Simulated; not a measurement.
# Calculated records

**Stretching the linear Pb chain**

The cell holds 1 atom: 1 Pb. Its edges and angles: a = 7.500 Å, b = 7.500 Å, c = 2.835 Å, α = 90.0°, β = 90.0°, γ = 90.0°. Vacuum lies along a and b. The structure's axis is c.

* method: DFT PBEsol, plane waves, PAW; relaxation of a chain's period (and 2 further levels or steps)
* program: unnamed code
* settings of one run: cutoff 420 eV, 1×1×30 k-mesh, Fermi-Dirac occupations, smearing width 0.05 eV, collinear spin, starting moments 0.5 μB
* cost: 11 runs, 3.9 min in all on 4 threads of Arm Neoverse V1, shared host (the runs of this entry)
* notes: Values taken over the cell’s volume include its vacuum. The program’s warnings: seeded moment not kept. Spin-orbit coupling is left out. Spin-orbit coupling is left out, which matters for the bands of heavy atoms. No search over magnetic orders was made; another may lie lower. For the perfect chain only parallel moments were started; its antiparallel and spiral orders were not tested. The lead’s cell of one atom keeps the chain straight and evenly spaced; a zigzag or dimerised form may lie lower.
* relaxed cell length: 2.835 Å
* conductance at period × 0.88: 3.00 G₀
* conductance at period × 1.0: 3.00 G₀
* conductance at period × 1.13: 3.00 G₀
* conductance at period × 1.3: 2.00 G₀
* absolute moment at period × 0.88: 0 μB
* absolute moment at period × 1.0: 0 μB
* absolute moment at period × 1.3: 1.26 μB

In these runs no moment survives at the shortest period, and one is present from a factor of 1.3 on: longer bonds narrow the bands, which favours exchange splitting. The conductance goes from 3.00 G₀ at the shortest period to 2.00 G₀ at the longest, while the magnetic state changes too.

[Hosts, paths, dates, database ids (printed as entryN), source tags and the programs' standing remarks are cut or masked in the printed files.]
